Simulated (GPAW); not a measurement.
# W2CS2 MXene monolayer: dipole along the normal against field, fitted and tested on a withheld row

System: W2CS2 MXene monolayer, 2 S, 2 W and 1 C in the cell. Cell as run: a = 3.271, b = 3.271, c = 19.366 Å, angles 90.0, 90.0, 120.0°, 5 atoms. From the study “Screening of a field by W2CS2 MXene monolayer”.

Method: GPAW, PAW setups; layer in a repeated cell with vacuum, relaxation of atoms and in-plane cell; induced dipole against applied field (GPAW 26.7.0). Settings shared by all rows: cutoff 500 eV. The layer's cell and atoms come from the relaxation; spin-orbit coupling and temperature are left out.

Results; the value marked ? is withheld:

```
field (V/Å)  dipole along the normal (e·Å)
       -0.2                        -0.0747
       -0.1                              ?
      -0.05                        -0.0187
          0                        -0.0005
       0.05                         0.0187
        0.1                         0.0374
        0.2                         0.0747
        0.3                         0.1121
```

What dipole along the normal should the row at field = -0.1 V/Å hold? Fit a suitable law to the other rows.

**Law.** In a weak field the induced dipole is proportional to the field, so the points should lie on a straight line whose intercept is the permanent dipole. In symbols, p = c0 + c1 F, with dipole along the normal in e·Å.

**Fit.** Least squares on 7 rows: the means are 0.0571429 for F and 0.0212857 for the value; the sums about the means are Sxx = 0.162143 and Sxy = 0.0606057. So c1 = Sxy/Sxx = 0.37378 and c0 = 0.0212857 − c1 × 0.0571429 = -7.3128e-5.

```
field (V/Å)  computed       fit  computed − fit
       -0.2   -0.0747  -0.07483         0.00013
      -0.05   -0.0187  -0.01876         0.00006
          0   -0.0005  -0.00007        -0.00043
       0.05    0.0187   0.01862         0.00008
        0.1    0.0374   0.03730         0.00010
        0.2    0.0747   0.07468         0.00002
        0.3    0.1121   0.11206         0.00004
```

The slope, 0.374 e Å²/V, is the response of the cell; times 14.40 eV Å it is a polarisability volume α of 5.38 Å³. Over the cell's area of 9.265 Å², 4πα/A = 7.3 Å, which in a slab model is d (1 − 1/ε).

**Prediction.** At field = -0.1 V/Å the law predicts -0.03745 e·Å. The computed value is -0.0374 e·Å, within one unit of its last digit of the prediction. The row lies between fitted rows, so this is an interpolation. The miss is of the size of the rounding of the printed values.

Measured cost of this study's runs, whether or not they are used above (GPAW, whole script, PBE, W2CS2, 5 atoms, k-mesh 12×12, cutoff 500 eV): 8 runs, 31 s to 2 min each, on 1 thread of AMD EPYC 9B45 (Zen 5), shared host.

[Logs are printed without paths, hosts, clocks, repeated set-up lines and the standing remarks that a program may print on its own settings, such as how far it seeks lower states.]

[Hosts, paths, dates, database ids (printed as entryN), source tags and the programs' standing remarks are cut or masked in the printed files.]
